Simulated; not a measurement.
Records of electronic-structure calculations.

```
F-GaN-H chair monolayer in a perpendicular field
1.0
     3.24749    0.00000    0.00000
    -1.62375    2.81241    0.00000
     0.00000    0.00000   21.42853
H N Ga F
1 1 1 1
Direct
  0.66667 0.33333 0.42000
  0.66667 0.33333 0.46786
  0.33333 0.66667 0.49912
  0.33333 0.66667 0.58000
# method: plane-wave DFT, PBE-D3(BJ), built-in PAW (and 4 further levels or steps)
# program: unnamed code
# settings of one run: cutoff 420 eV, 18×18×1 k-mesh, smearing width 0.02585 eV, 1 layers, stack F-GaN-H chair monolayer, PAW set soft 2
# cost: 13 runs, 5.2 min in all on 2 threads of Arm Neoverse V1, shared host (the runs of this entry)
# notes: The program’s warnings: xc potential rough in thin density. Semilocal functionals give gaps that are too small, and excitons are not included. The field series itself is without spin-orbit coupling.
# gap without field: 2.34 eV
# ionisation energy, upper face: 11.0 eV
# electron affinity, upper face: 8.66 eV
# step between the vacuum levels: 7.27 eV
# equivalent conductor thickness, atoms held: 3.37 Å
# equivalent conductor thickness, atoms relaxed: 3.61 Å
# largest split over 2k that stays linear in k at 0 V/Å: 0.0358 eV Å
# largest split over 2k that stays linear in k at 0.3 V/Å: 0.0448 eV Å
```

[Logs are printed without paths, hosts, clocks, repeated set-up lines and the standing remarks that a program may print on its own settings, such as how far it seeks lower states.]

[Hosts, paths, dates, database ids (printed as entryN), source tags and the programs' standing remarks are cut or masked in the printed files.]

[Maps of the electrostatic potential energy from the program leave out the sawtooth potential of an applied field or a dipole correction, so their vacuum need not be flat; planar profiles and work functions include it.]
